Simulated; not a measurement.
**SiC/ZrN: a contact from a semiconductor to a metal**

Wanted: barrier heights, local density of states and T(E) for SiC/ZrN. The semiconductor is SiC zinc blende(111), undoped, with its far face capped by hydrogen, and the metal is ZrN rock salt(111), in direct contact. After relaxation the nearest pair at the metal is Zr–Si at 3.08 Å, at a slant. The common net has a side of 3.097 Å, which strains the semiconductor by +0.0 % and the metal by -4.8 %, against typed lattice constants near PBE's. The first steps treat the bulk crystals alone.

Program: an electronic-structure code. Level of theory: PBE DFT, plane waves, PAW files, in the first sound run; inputs show where later runs differ. Results are calculated unless marked as measured.

### Step 1. The structure

The structure is cubic, space group F-43m (No. 216). Conventional cell: a = 4.380 Å, b = 4.380 Å, c = 4.380 Å, α = 90.00°, β = 90.00°, γ = 90.00°. Nearest to Si lie 4 C at 1.90 Å. Nearest to C lie 4 Si at 1.90 Å. Farther neighbours are not listed.

### Step 2. Layer spacing of the electrode, electrode SiC zinc blende(111)

The electrode is held to the junction's net and relaxed along the normal; its spacing is used for the ideal lead layers.

input.yaml reads:

```yaml
crystal:
  lattice:
    - [3.097, 0.0, 0.0]
    - [-1.5485, 2.6820806755, 0.0]
    - [0.0, 0.0, 7.5866014998]
  atoms:
    - { symbol: Si, position: [0.0, 0.0, 0.0] }
    - { symbol: C, position: [0.0, 0.0, 0.25] }
    - { symbol: Si, position: [0.3333333333, 0.6666666667, 0.3333333333] }
    - { symbol: C, position: [0.3333333333, 0.6666666667, 0.5833333333] }
    - { symbol: Si, position: [0.6666666667, 0.3333333333, 0.6666666667] }
    - { symbol: C, position: [0.6666666667, 0.3333333333, 0.9166666667] }
kpoints:
  mp_grid: { grid: [12, 12, 4] }
scf:
  occupations: { method: fermi_dirac, width: 0.1 }
  max_iter: 150
hamiltonian:
  xc: pbe
relax:
  f_tol: 0.01
  max_steps: 40
  cell: { fix: [a, b, angles] }
```

On the command line:

```
$ dft run input.yaml --threads 4 --pin off --max-ram 10240MiB --backend cpu --events-out ev --progress --plain --runs-dir out
```

Numbers of over 12 decimals in the logs are rounded to 6 here.

Output:

```text
Engine: dft, aarch64-unknown-linux-gnu
Pseudopotentials: kind: paw
Pseudopotential: Si, paw, valence charge 4, recommended cutoff 420 eV (normal), Si.paw
Pseudopotential: C, paw, valence charge 4, recommended cutoff 420 eV (normal), C.paw
Functional definition: PBE
  parameter kappa = 0.804
  parameter beta = 0.066725
  exchange = pbe_x(kappa = kappa, mu = beta*pi^2/3)
  correlation = pbe_c(beta = beta)
Crystal: 6 atoms, lattice volume = 63.017 Å³
Basis set: ecut = 420 eV, 1225 PW (Γ), exchange–correlation on 48×48×108 points (8 copies of the dense FFT grid, shifted against one another)
Bands: 18, of which v1, the nominal top of the filled ones, is band 12 counted from 1 (11 counted from 0)
Symmetry: 18 space group operations
Space group: R3m (ITA 160), of the structure as read, at distance tolerance 4.0e-5 Å
k-points: 69 of 576 (time reversal used)
Non-local potential: Si, projectors of the file, l = 0: 2, l = 1: 2, l = 2: 2
Non-local potential: C, projectors of the file, l = 0: 2, l = 1: 2, l = 2: 1
PAW form: soft (Blöchl's): semilocal exchange-correlation on the pseudo side does not see the compensation charge
PAW one-centre angular grid: Si, 110 points (default); XC on 64 Gauss nodes
PAW one-centre angular grid: C, 110 points (default); XC on 64 Gauss nodes
Initial density: superposition of atomic densities (neutral atoms: chi_scale 0, normalization atom), corrected by the library's trained network
Initial wavefunctions: pseudopotential atomic-orbital guess
Functional: x = pbe(κ = 0.804, μ = 0.219515), c = pbe(β = 0.066725)
SCF iter   1: F=—  HF=-2661.480583 eV  |F-HF|=—  |Δ(HF+E_count)|=         —  Δρ=2.38e-3  dr2=3.80e-3  ethr=1.77e-3  ⟨swp⟩=5.7  Hψ=7146  notcnv=0
preconditioner: auto → none  [insulator: Δε(μ)=1.348 eV  Ē_g=11.854 eV  σ=0.100 eV  W_gap=1.00  n_scr=4 (ndim 8)  ℏωp=22.9 eV  f_vac=0.000  D(μ)=0.00/eV (n_scr^D=0)  ε∞_Penn≈4.7]
SCF iter   2: F=—  HF=-2661.480514 eV  |F-HF|=—  |Δ(HF+E_count)|=   6.86e-5  Δρ=5.54e-4  dr2=5.85e-5  ethr=1.58e-5  ⟨swp⟩=2.3  Hψ=2590  notcnv=0
SCF iter   3: F=—  HF=-2661.480679 eV  |F-HF|=—  |Δ(HF+E_count)|=   1.65e-4  Δρ=2.58e-4  dr2=1.20e-5  ethr=2.44e-7  ⟨swp⟩=2.8  Hψ=1980  notcnv=0
iter 4 did not close the SCF: its close was put off for the readings that it lacked (scf_convergence_deferred on its scf_iter line)
SCF iter   4: F=-2661.480725 eV  HF=-2661.480725 eV  |F-HF|=1.88e-7  |Δ(HF+E_count)|=   4.61e-5  Δρ=1.36e-5  dr2=5.17e-8  ethr=5.01e-8  ⟨swp⟩=2.0  Hψ=1946  notcnv=0
iter 5 did not close the SCF: its close was put off for the readings that it lacked (scf_convergence_deferred on its scf_iter line)
SCF iter   5: F=-2661.480725 eV  HF=-2661.480725 eV  |F-HF|=7.41e-10  |Δ(HF+E_count)|=   2.12e-7  Δρ=1.49e-6  dr2=9.24e-10  ethr=2.16e-10  ⟨swp⟩=2.0  Hψ=1968  notcnv=0
SCF iter   6: F=-2661.480725 eV  HF=-2661.480725 eV  |F-HF|=3.09e-11  |Δ(HF+E_count)|=  8.72e-10  Δρ=2.40e-7  dr2=2.16e-11  ethr=3.85e-12  ⟨swp⟩=1.4  Hψ=3467  notcnv=0
SCF 1 converged in 6 iterations: F = -2661.480725 eV  dr2 = 2.16e-11
  greatest PAW one-centre occupation: 0.643 electrons in one spin orbital (limit 2), on the C atom at site 5 (counted from 0), in its partial waves of l = 0
relax step   1: F+E_penalty+E_count = -2661.48072521 eV  Δ(F+E_penalty+E_count) = +0.000e0 eV  max|allowed force component| = 6.019e-4 eV/Å  Δτ_max = 0.0000 Å  P = -0.028 GPa  Ω = 63.017 Å³  fix = [a, b, alpha, beta, gamma]  reactions: a -0.015, b -0.015 GPa  (6 SCF iters, dr2 threshold 1.00e-7 eV, accepted)
Crystal: 6 atoms, lattice volume = 63.013 Å³
Initial density: handed on by an earlier stage of this run
Initial wavefunctions: those handed on with the density
iter 1 solved again at ethr=1.37e-9 eV; its pass at ethr=3.10e-3 eV (dr2=3.29e-7 eV) is discarded
SCF iter   1: F=—  HF=-2661.480711 eV  |F-HF|=—  |Δ(HF+E_count)|=         —  Δρ=2.20e-5  dr2=3.34e-7  ethr=1.37e-9  ⟨swp⟩=2.7  Hψ=6870  notcnv=0
preconditioner: auto → none  [insulator: Δε(μ)=1.373 eV  Ē_g=11.864 eV  σ=0.100 eV  W_gap=1.00  n_scr=4 (ndim 8)  ℏωp=22.9 eV  f_vac=0.000  D(μ)=0.00/eV (n_scr^D=0)  ε∞_Penn≈4.7]
SCF iter   2: F=—  HF=-2661.480735 eV  |F-HF|=—  |Δ(HF+E_count)|=   2.39e-5  Δρ=5.92e-6  dr2=1.72e-8  ethr=1.37e-9  ⟨swp⟩=2.0  Hψ=2070  notcnv=0
iter 3 did not close the SCF: its close was put off for the readings that it lacked (scf_convergence_deferred on its scf_iter line)
SCF iter   3: F=-2661.480735 eV  HF=-2661.480735 eV  |F-HF|=8.64e-11  |Δ(HF+E_count)|=   4.45e-9  Δρ=1.91e-6  dr2=1.30e-9  ethr=7.19e-11  ⟨swp⟩=2.1  Hψ=2054  notcnv=0
iter 4 did not close the SCF: its close was put off for the readings that it lacked (scf_convergence_deferred on its scf_iter line)
SCF iter   4: F=-2661.480735 eV  HF=-2661.480735 eV  |F-HF|=1.64e-11  |Δ(HF+E_count)|=  2.50e-11  Δρ=3.09e-7  dr2=2.37e-11  ethr=5.40e-12  ⟨swp⟩=2.0  Hψ=2072  notcnv=0
iter 5 did not close the SCF: its close was put off for the readings that it lacked (scf_convergence_deferred on its scf_iter line)
SCF iter   5: F=-2661.480735 eV  HF=-2661.480735 eV  |F-HF|=9.09e-13  |Δ(HF+E_count)|=  1.86e-11  Δρ=2.91e-8  dr2=3.26e-13  ethr=1.00e-12  ⟨swp⟩=1.0  Hψ=1242  notcnv=0
iter 6 did not close the SCF: its close was put off for the readings that it lacked (scf_convergence_deferred on its scf_iter line)
SCF iter   6: F=-2661.480735 eV  HF=-2661.480735 eV  |F-HF|=4.55e-13  |Δ(HF+E_count)|=  4.55e-13  Δρ=5.73e-9  dr2=1.10e-14  ethr=1.00e-12  ⟨swp⟩=1.0  Hψ=1242  notcnv=0
SCF iter   7: F=-2661.480735 eV  HF=-2661.480735 eV  |F-HF|=0.00e0  |Δ(HF+E_count)|=  1.36e-12  Δρ=1.24e-9  dr2=7.56e-16  ethr=1.00e-12  ⟨swp⟩=1.0  Hψ=2760  notcnv=0
SCF 2 converged in 7 iterations: F = -2661.480735 eV  dr2 = 7.56e-16
relax step   2: F+E_penalty+E_count = -2661.48073472 eV  Δ(F+E_penalty+E_count) = -9.504e-6 eV  max|allowed force component| = 1.022e-3 eV/Å  Δτ_max = 0.0000 Å  P = -0.011 GPa  Ω = 63.013 Å³  energy of the carried Pulay correction = +8.637e-6 eV  fix = [a, b, alpha, beta, gamma]  reactions: a -0.010, b -0.010 GPa  (7 SCF iters, dr2 threshold 7.10e-9 eV, accepted)
Initial wavefunctions: pseudopotential atomic-orbital guess (no wavefunctions were taken with the density)
iter 1 solved again at ethr=7.88e-8 eV; its pass at ethr=3.10e-3 eV (dr2=1.89e-5 eV) is discarded
SCF iter   1: F=—  HF=-2661.480711 eV  |F-HF|=—  |Δ(HF+E_count)|=         —  Δρ=4.10e-6  dr2=4.73e-9  ethr=7.88e-8  ⟨swp⟩=3.0  Hψ=10492  notcnv=0
eigensolver tolerance schedule: the retry pair's looser diagonalisation over-reported the residual by 3996.91 of it (diagonalisation noise at 0.11 of the residual, at the tolerance the schedule requests for it); recorded, not acted on — ethr = c·dr2/N_el stays at c = 1.0e-1
SCF iter   2: F=—  HF=-2661.480735 eV  |F-HF|=—  |Δ(HF+E_count)|=   2.40e-5  Δρ=2.24e-6  dr2=1.79e-9  ethr=1.97e-11  ⟨swp⟩=3.0  Hψ=2815  notcnv=0
SCF iter   3: F=—  HF=-2661.480735 eV  |F-HF|=—  |Δ(HF+E_count)|=  2.13e-10  Δρ=1.44e-6  dr2=6.54e-10  ethr=7.44e-12  ⟨swp⟩=1.0  Hψ=1242  notcnv=0
SCF iter   4: F=—  HF=-2661.480735 eV  |F-HF|=—  |Δ(HF+E_count)|=  4.27e-11  Δρ=9.20e-7  dr2=2.44e-10  ethr=2.73e-12  ⟨swp⟩=1.0  Hψ=1242  notcnv=0
SCF iter   5: F=—  HF=-2661.480735 eV  |F-HF|=—  |Δ(HF+E_count)|=  1.82e-12  Δρ=7.00e-7  dr2=1.37e-10  ethr=1.02e-12  ⟨swp⟩=1.0  Hψ=1242  notcnv=0
SCF iter   6: F=—  HF=-2661.480735 eV  |F-HF|=—  |Δ(HF+E_count)|=  9.09e-13  Δρ=5.39e-7  dr2=8.16e-11  ethr=1.00e-12  ⟨swp⟩=1.0  Hψ=1242  notcnv=0
iter 7 did not close the SCF: its close was put off for the readings that it lacked (scf_convergence_deferred on its scf_iter line)
SCF iter   7: F=-2661.480735 eV  HF=-2661.480735 eV  |F-HF|=1.82e-12  |Δ(HF+E_count)|=  9.09e-13  Δρ=2.86e-7  dr2=2.31e-11  ethr=1.00e-12  ⟨swp⟩=1.0  Hψ=1242  notcnv=0
iter 8 did not close the SCF: its close was put off for the readings that it lacked (scf_convergence_deferred on its scf_iter line)
SCF iter   8: F=-2661.480735 eV  HF=-2661.480735 eV  |F-HF|=4.55e-13  |Δ(HF+E_count)|=  9.09e-13  Δρ=1.04e-7  dr2=3.04e-12  ethr=1.00e-12  ⟨swp⟩=1.0  Hψ=1242  notcnv=0
iter 9 did not close the SCF: its close was put off for the readings that it lacked (scf_convergence_deferred on its scf_iter line)
SCF iter   9: F=-2661.480735 eV  HF=-2661.480735 eV  |F-HF|=4.55e-13  |Δ(HF+E_count)|=  9.09e-13  Δρ=3.64e-8  dr2=3.63e-13  ethr=1.00e-12  ⟨swp⟩=1.0  Hψ=1242  notcnv=0
iter 10 did not close the SCF: its close was put off for the readings that it lacked (scf_convergence_deferred on its scf_iter line)
SCF iter  10: F=-2661.480735 eV  HF=-2661.480735 eV  |F-HF|=1.36e-12  |Δ(HF+E_count)|=  4.55e-13  Δρ=3.81e-10  dr2=8.67e-17  ethr=1.00e-12  ⟨swp⟩=1.0  Hψ=1242  notcnv=0
SCF iter  11: F=-2661.480735 eV  HF=-2661.480735 eV  |F-HF|=9.09e-13  |Δ(HF+E_count)|=  9.09e-13  Δρ=4.02e-10  dr2=8.26e-17  ethr=1.00e-12  ⟨swp⟩=1.0  Hψ=2766  notcnv=0
SCF 3 converged in 11 iterations: F = -2661.480735 eV  dr2 = 8.26e-17
relax step   3: F+E_penalty+E_count = -2661.48073472 eV  Δ(F+E_penalty+E_count) = +2.274e-12 eV  max|allowed force component| = 1.022e-3 eV/Å  Δτ_max = 0.0000 Å  P = -0.012 GPa  Ω = 63.013 Å³  fix = [a, b, alpha, beta, gamma]  reactions: a -0.011, b -0.011 GPa  stress off target by 1.37e-2 GPa on what of the cell is left free  SCF on the basis re-selected at this cell (its energy is not comparable with the rows above)  (11 SCF iters)
basis re-selected at this cell: Δ(F+E_penalty+E_count) = +2.274e-12 eV, ΔP = -0.000 GPa vs the last step (what re-selecting the basis moved, of the pressure what is left beyond the Pulay correction that the steps carried, after the strain that the cell walked since its last selection, with what the two solves' SCF thresholds leave and, on support functions, any second-order correction that the steps lacked; it is no  [...]
SCF converged after 11 iterations
Free energy (F): -2661.480735 eV
Harris-Foulkes:  -2661.480735 eV  (|F-HF|=9.09e-13)
Internal energy: -2661.480680 eV  (E = F + TS)
E sigma→0 (E₀):  -2661.480708 eV
Entropy (-TS):   -0.000054 eV (-0.009 meV/atom)
Fermi energy:    10.071551 eV
--- Per-component energies (eV) ---
  E_band       = 82.509951
  E_kinetic    = 404.742827
  E_local      = -315.956988  (includes V_loc(G=0)·N_el)
  E_nonlocal   = 154.990211
  E_hartree    = 96.611039
  E_xc         = -315.708293
  E_vxc        = -327.066085  (∫ρ·V_xc dr)
  E_paw        = -1836.062422  (= ΣΔE_a)
  E_vpaw       = -27.422126  (= ΣTr[D̂ρ^β])
  E_aug_tail   = 0.000034  (compensation charges beyond the density's cutoff)
  E_ewald      = -850.097088
  E_smearing   = -0.000054  (= −TS)
  E_closure    = 0.000000  (closes the sum)
  Σ components = -2661.480735   (vs F -2661.480735, Δ=0.00e0)
--- Forces (eV/Å), atoms counted from 1 ---
  atom   1  Si    -0.00000000     0.00000000     0.00102225
  atom   2  C      0.00000000    -0.00000000    -0.00102214
  atom   3  Si    -0.00000000     0.00000000     0.00102225
  atom   4  C      0.00000000    -0.00000000    -0.00102214
  atom   5  Si    -0.00000000     0.00000000     0.00102225
  atom   6  C      0.00000000    -0.00000000    -0.00102214
  max |Σ_I F_I| component: 3.54e-7 eV/Å
--- Stress (GPa, compression-positive) ---
       -0.010601       0.000000      -0.000000
        0.000000      -0.010601      -0.000000
       -0.000000      -0.000000      -0.013740
  P = ⅓ Tr σ = -0.0116 GPa (-0.116 kbar)
--- Relaxed structure (2 steps of the walk, 2 accepted, 1 SCFs on fresh bases) ---
  F+E_penalty+E_count = -2661.48073472 eV   max|allowed force component| = 1.022e-3 eV/Å   (the final SCF, on the basis selected at the relaxed cell)
  cell:  # Å, volume = 63.0125 Å³
    - [3.097000, 0, 0]
    - [-1.548500, 2.682081, 0]
    - [0, 0, 7.586017]
  atoms:
    - { symbol: Si, position: [0, 0, -3.873759538431512e-6] }
    - { symbol: C, position: [0, 0, 0.250004] }
    - { symbol: Si, position: [0.333333, 0.666667, 0.333329] }
    - { symbol: C, position: [0.333333, 0.666667, 0.583337] }
    - { symbol: Si, position: [0.666667, 0.333333, 0.666663] }
    - { symbol: C, position: [0.666667, 0.333333, 0.916671] }
```

It took 5.4 s on 4 threads of Arm Neoverse V2, shared host; peak memory 0.43 GiB.

Little changed from the start: no atom moved by 0.005 Å and no cell edge by 0.1 %.

Numbers from this step:

```yaml
free_energy: -2661.4807 eV
fermi_energy: 10.07 eV
pressure: -0.01165 GPa
```

### Step 3. Layer spacing of the electrode, electrode ZrN rock salt(111)

System of this step: ZrN. It takes space group R-3m (No. 166, trigonal). Conventional cell: a = 3.097 Å, b = 3.097 Å, c = 8.234 Å, α = 90.00°, β = 90.00°, γ = 120.00°. Nearest to Zr lie 6 N at 2.25 Å. N has 6 Zr at 2.25 Å nearest. Farther neighbours and most contacts between anions are not listed.

The electrode is held to the junction's net and relaxed along the normal; its spacing is used for the ideal lead layers.

input.yaml, the sections that differ from step 2:

```yaml
crystal:
  lattice:
    - [3.097, 0.0, 0.0]
    - [-1.5485, 2.6820806755, 0.0]
    - [0.0, 0.0, 8.2343885018]
  atoms:
    - { symbol: Zr, position: [0.0, 0.0, 0.0] }
    - { symbol: "N", position: [0.3333333333, 0.6666666667, 0.1666666667] }
    - { symbol: Zr, position: [0.6666666667, 0.3333333333, 0.3333333333] }
    - { symbol: "N", position: [0.0, 0.0, 0.5] }
    - { symbol: Zr, position: [0.3333333333, 0.6666666667, 0.6666666667] }
    - { symbol: "N", position: [0.6666666667, 0.3333333333, 0.8333333333] }
# kpoints, scf, hamiltonian, relax: as in step 2
```

Output:

```text
[...]
Crystal: 6 atoms, lattice volume = 68.398 Å³
Basis set: ecut = 420 eV, 1359 PW (Γ), exchange–correlation on 48×48×120 points (8 copies of the dense FFT grid, shifted against one another)
Bands: 32, of which v1, the nominal top of the filled ones, is band 26 counted from 1 (25 counted from 0)
Symmetry: 36 space group operations
[...]
k-points: 69 of 576
[...]
SCF iter   1: F=—  HF=-13713.484180 eV  |F-HF|=—  |Δ(HF+E_count)|=         —  Δρ=2.16e-3  dr2=2.90e-3  ethr=1.77e-3  ⟨swp⟩=4.7  Hψ=8610  notcnv=0
[...]
SCF iter   6: F=-13713.482065 eV  HF=-13713.482065 eV  |F-HF|=2.47e-9  |Δ(HF+E_count)|=  7.51e-10  Δρ=3.72e-6  dr2=5.88e-9  ethr=1.96e-10  ⟨swp⟩=4.0  Hψ=6940  notcnv=0
SCF 1 converged in 6 iterations: F = -13713.482065 eV  dr2 = 5.88e-9
[...]
relax step   1: F+E_penalty+E_count = -13713.48206537 eV  Δ(F+E_penalty+E_count) = +0.000e0 eV  max|allowed force component| = 1.794e-27 eV/Å  Δτ_max = 0.0000 Å  P = +17.549 GPa  Ω = 68.398 Å³  fix = [a, b, alpha, beta, gamma]  reactions: a +25.151, b +25.151 GPa  (6 SCF iters, dr2 threshold 1.00e-7 eV, accepted)
Crystal: 6 atoms, lattice volume = 68.960 Å³
[...]
SCF iter   5: F=-13713.481578 eV  HF=-13713.481578 eV  |F-HF|=3.00e-9  |Δ(HF+E_count)|=   3.73e-8  Δρ=5.45e-6  dr2=1.48e-8  ethr=1.18e-9  ⟨swp⟩=4.0  Hψ=6645  notcnv=0
SCF 2 converged in 5 iterations: F = -13713.481578 eV  dr2 = 1.48e-8
relax step   2: F+E_penalty+E_count = -13713.48157816 eV  Δ(F+E_penalty+E_count) = +4.872e-4 eV  max|allowed force component| = 2.725e-27 eV/Å  Δτ_max = 0.0000 Å  P = +14.947 GPa  Ω = 68.960 Å³  energy of the carried Pulay correction = -1.312e-3 eV  fix = [a, b, alpha, beta, gamma]  reactions: a +23.347, b +23.347 GPa  (5 SCF iters, dr2 threshold 6.00e-7 eV, accepted)
Crystal: 6 atoms, lattice volume = 68.712 Å³
[...]
SCF iter   4: F=-13713.483606 eV  HF=-13713.483606 eV  |F-HF|=1.03e-8  |Δ(HF+E_count)|=   2.51e-6  Δρ=1.54e-5  dr2=1.24e-7  ethr=1.18e-9  ⟨swp⟩=2.9  Hψ=8954  notcnv=0
SCF 3 converged in 4 iterations: F = -13713.483606 eV  dr2 = 1.24e-7
relax step   3: F+E_penalty+E_count = -13713.48360564 eV  Δ(F+E_penalty+E_count) = -2.027e-3 eV  max|allowed force component| = 1.503e-25 eV/Å  Δτ_max = 0.0000 Å  P = +16.082 GPa  Ω = 68.712 Å³  energy of the carried Pulay correction = -7.342e-4 eV  fix = [a, b, alpha, beta, gamma]  reactions: a +24.131, b +24.131 GPa  (4 SCF iters, dr2 threshold 6.00e-7 eV, accepted)
[...]
SCF iter   5: F=-13713.484446 eV  HF=-13713.484446 eV  |F-HF|=0.00e0  |Δ(HF+E_count)|=  1.73e-10  Δρ=1.30e-7  dr2=3.25e-12  ethr=1.00e-12  ⟨swp⟩=3.0  Hψ=9615  notcnv=0
SCF 4 converged in 5 iterations: F = -13713.484446 eV  dr2 = 3.25e-12
relax step   4: F+E_penalty+E_count = -13713.48444597 eV  Δ(F+E_penalty+E_count) = -8.403e-4 eV  max|allowed force component| = 2.497e-28 eV/Å  Δτ_max = 0.0000 Å  P = +16.098 GPa  Ω = 68.712 Å³  fix = [a, b, alpha, beta, gamma]  reactions: a +24.139, b +24.139 GPa  stress off target by 1.54e-2 GPa on what of the cell is left free  SCF on the basis re-selected at this cell (its energy is not comparable with the rows above)  (5 SCF iters)
basis re-selected at this cell: Δ(F+E_penalty+E_count) = -8.403e-4 eV, ΔP = +0.016 GPa vs the last step (what re-selecting the basis moved, of the pressure what is left beyond the Pulay correction that the steps carried, after the strain that the cell walked since its last selection, with what the two solves' SCF thresholds leave and, on support functions, any second-order correction that the steps lacked; it is no m [...]
SCF converged after 5 iterations
Free energy (F): -13713.484446 eV
[...]
Internal energy: -13713.427587 eV  (E = F + TS)
E sigma→0 (E₀):  -13713.456016 eV
Entropy (-TS):   -0.056859 eV (-9.477 meV/atom)
Fermi energy:    18.584421 eV
[...]
--- Stress (GPa, compression-positive) ---
       24.139230      -0.000000       0.000000
       -0.000000      24.139230       0.000000
        0.000000       0.000000       0.015448
  P = ⅓ Tr σ = 16.0980 GPa (160.980 kbar)
--- Relaxed structure (3 steps of the walk, 3 accepted, 1 SCFs on fresh bases) ---
[...]
cell:  # Å, volume = 68.7118 Å³
    - [3.097000, 0, 0]
    - [-1.548500, 2.682081, 0]
    - [0, 0, 8.272144]
  atoms:
    - { symbol: Zr, position: [0, 0, 0] }
    - { symbol: N, position: [0.333333, 0.666667, 0.166667] }
    - { symbol: Zr, position: [0.666667, 0.333333, 0.333333] }
    - { symbol: N, position: [0, 0, 0.5] }
    - { symbol: Zr, position: [0.333333, 0.666667, 0.666667] }
    - { symbol: N, position: [0.666667, 0.333333, 0.833333] }
```

Wall time 6.1 s (4 threads); peak memory 0.46 GiB.

This run has no spin polarisation although its electron count is odd.

The steps of the relaxation:

| step | energy less that of the first step (eV) | largest force component (eV/Å) | pressure (GPa) | volume (Å³) |
| --- | --- | --- | --- | --- |
| 1 | 0.0000 | 0.0000 | 17.55 | 68.40 |
| 2 | 0.0005 | 0.0000 | 14.95 | 68.96 |
| 3 | -0.0015 | 0.0000 | 16.08 | 68.71 |
| 4* | -0.0024 | 0.0000 | 16.10 | 68.71 |

Relaxation steps marked * repeat the geometry before them on a plane-wave basis chosen anew for their cell, so energy and pressure can jump there.

Forces are held to the 36 operations that the run works with; a distortion that breaks them can't arise in this run.

| conventional cell, symmetrised | before | after | change |
| --- | --- | --- | --- |
| a (Å) | 3.097 | 3.097 | -0.0 % |
| b (Å) | 3.097 | 3.097 | -0.0 % |
| c (Å) | 8.234 | 8.272 | +0.5 % |
| volume (Å³/atom) | 11.40 | 11.45 | +0.5 % |

The relaxed structure:

```xyz
6
Lattice="3.0970 0.0000 0.0000 -1.5485 2.6821 0.0000 0.0000 0.0000 8.2721" Properties=species:S:1:pos:R:3 pbc="T T T"
Zr    0.0000    0.0000    0.0000
N     0.0000    1.7881    1.3787
Zr    1.5485    0.8940    2.7574
N     0.0000    0.0000    4.1361
Zr    0.0000    1.7881    5.5148
N     1.5485    0.8940    6.8935
```

This step gave:

| Quantity | Value |
| --- | --- |
| free energy | -13713.4844 eV |
| Fermi energy | 18.58 eV |
| pressure | 16.10 GPa |

(Part 1 of 5 ends here.)

[Logs are printed without paths, hosts, clocks, repeated set-up lines and the standing remarks that a program may print on its own settings, such as how far it seeks lower states.]

[Hosts, paths, dates, database ids (printed as entryN), source tags and the programs' standing remarks are cut or masked in the printed files.]
